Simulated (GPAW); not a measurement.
Computed results, one entry a study.

**The basis that the transmission of a carbon nanotube (3, 3); one C replaced by O needs**

The cell holds 144 atoms: 143 C and 1 O. Cell: a = 12.068 Å, b = 12.068 Å, c = 29.514 Å, α = 90.0°, β = 90.0°, γ = 90.0°. Regions: left lead, 60 atoms (60 C); channel, 24 atoms (23 C and 1 O); right lead, 60 atoms (60 C). Vacuum lies along a and b. The structure is stacked along c, and the current runs across the ab planes.

```yaml
method: GPAW LCAO, PAW setups; Landauer transmission from Green's functions with principal layers (ASE), zero bias (and 1 further level or step)
program: GPAW 26.7.0
settings_of_one_run: szp(dzp) basis, PBE, grid spacing 0.18 Å, smearing width 0.1 eV, energies (-3, 3, 0.075) eV, broadening 0.0001 eV, 1×1×3 SCF mesh, 15 k-points along the leads, period 7.37854 Å, temperature 77 K, bias (0.1, 0.2, 0.5, 1, 1.5, 2) V, repeats 2
cost: 4 runs, 52 min in all on 1 thread of Arm Neoverse V1, shared host (the runs of this entry)
notes: The geometry was built from estimated bond lengths and not relaxed, so the numbers describe this model structure. The currents use the zero-bias T(E) throughout, which holds only while the bias is small against the distance to the nearest feature.
conductance: 1.29 G₀
transmission_at_the_fermi_level_mean_of_the_spins: 1.29
thermopower: -2.74 μV/K
```

In the szp basis the junction conducts 1.29 G₀ at 77 K, with T = 1.29 a spin at the Fermi level; no smaller basis tried comes within 10 % of that conductance. At the Fermi level two eigenchannels carry the current (1.00 and 0.29).

[Logs are printed without paths, hosts, clocks, repeated set-up lines and the standing remarks that a program may print on its own settings, such as how far it seeks lower states.]

[Hosts, paths, dates, database ids (printed as entryN), source tags and the programs' standing remarks are cut or masked in the printed files.]
